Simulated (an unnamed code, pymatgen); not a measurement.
**What cell gives these lines?**

A single-phase powder gives the lines below with neutrons of λ = 1.1545 Å. Its formula is LaSc3C. Its calculated density is 4.45 g/cm³.

The pattern is calculated, not measured: kinematic powder neutron diffraction, constant wavelength, bound coherent scattering lengths of natural elements, Lorentz factor 1/(sin² θ cos θ), nuclear scattering alone (pymatgen; isotropic B of 0.54 Å² (La), 0.85 Å² (Sc) and 1.14 Å² (C)). Listed are lines of intensity 1 or more between 2° and 95°, the first 20.

2θ in degrees (relative intensity): 13.979 (17), 19.819 (1.0), 24.335 (100), 28.171 (100), 31.578 (13), 40.264 (96), 42.823 (8.2), 47.605 (77), 49.863 (41), 52.048 (4.2), 58.254 (22), 60.229 (6.0), 64.068 (42), 65.940 (69), 67.785 (4.5), 73.188 (56), 74.953 (2.2), 78.440 (38), 81.885 (4.2), 87.001 (20)

**Task.** Index the lines, give the cell and say what the absences tell of the space group.

Take 1/d² = (2 sin θ/λ)² for each line. The values are whole multiples N of one number, 0.044438 Å⁻², so the metric is cubic with N = h² + k² + l².

| 2θ (°) | 1/d² (Å⁻²) | N | hkl | a = d√N (Å) |
| --- | --- | --- | --- | --- |
| 13.979 | 0.04444 | 1 | 100 | 4.7437 |
| 19.819 | 0.08888 | 2 | 110 | 4.7437 |
| 24.335 | 0.13332 | 3 | 111 | 4.7437 |
| 28.171 | 0.17775 | 4 | 200 | 4.7438 |
| 31.578 | 0.22219 | 5 | 210 | 4.7438 |
| 40.264 | 0.35551 | 8 | 220 | 4.7437 |
| 42.823 | 0.39995 | 9 | 221, 300 | 4.7437 |
| 47.605 | 0.48881 | 11 | 311 | 4.7438 |
| 49.863 | 0.53326 | 12 | 222 | 4.7437 |
| 52.048 | 0.57770 | 13 | 320 | 4.7437 |
| 58.254 | 0.71102 | 16 | 400 | 4.7437 |
| 60.229 | 0.75546 | 17 | 322, 410 | 4.7437 |
| 64.068 | 0.84434 | 19 | 331 | 4.7437 |
| 65.940 | 0.88877 | 20 | 420 | 4.7437 |
| 67.785 | 0.93320 | 21 | 421 | 4.7438 |
| 73.188 | 1.06652 | 24 | 422 | 4.7437 |
| 74.953 | 1.11097 | 25 | 430, 500 | 4.7437 |
| 78.440 | 1.19983 | 27 | 511, 333 | 4.7438 |
| 81.885 | 1.28871 | 29 | 432, 520 | 4.7438 |
| 87.001 | 1.42202 | 32 | 440 | 4.7438 |

Cell: a = 4.7437 Å; volume 106.7 Å³.

In the true structure no condition holds for general hkl: the lattice is primitive. The space group sets no further condition on zones or rows. Absences alone leave P23, Pm-3, P432, P-43m and Pm-3m; intensities must choose among them.

Z = ρV/(1.6605 M) = 4.45 × 106.7/(1.6605 × 285.78) = 1.00, so Z = 1.

The pattern was computed from this structure, LaSc3C, Pm-3m (no. 221):

```csv
site,atom,x,y,z
1a,La,0,0,0
3c,Sc,1/2,1/2,0
1b,C,1/2,1/2,1/2
```

The structure is made up (other elements in a known structure type) and was relaxed with DFT (PBE) in that symmetry; it need not be stable.

Wall times of the underlying runs (LaSc3C), all on 4 threads of Arm Neoverse V2, shared host:

| program | run | level | atoms | k-mesh | cutoff | wall time |
| --- | --- | --- | --- | --- | --- | --- |
| pymatgen | neutron powder pattern | – | – | – | – | 1.4 s |
| unnamed code | cell relaxation | PBE | 5 | 6×6×6 | 420 eV | 3.6 s |

[Logs are printed without paths, hosts, clocks, repeated set-up lines and the standing remarks that a program may print on its own settings, such as how far it seeks lower states.]

[A formula made up here can match a known compound.]
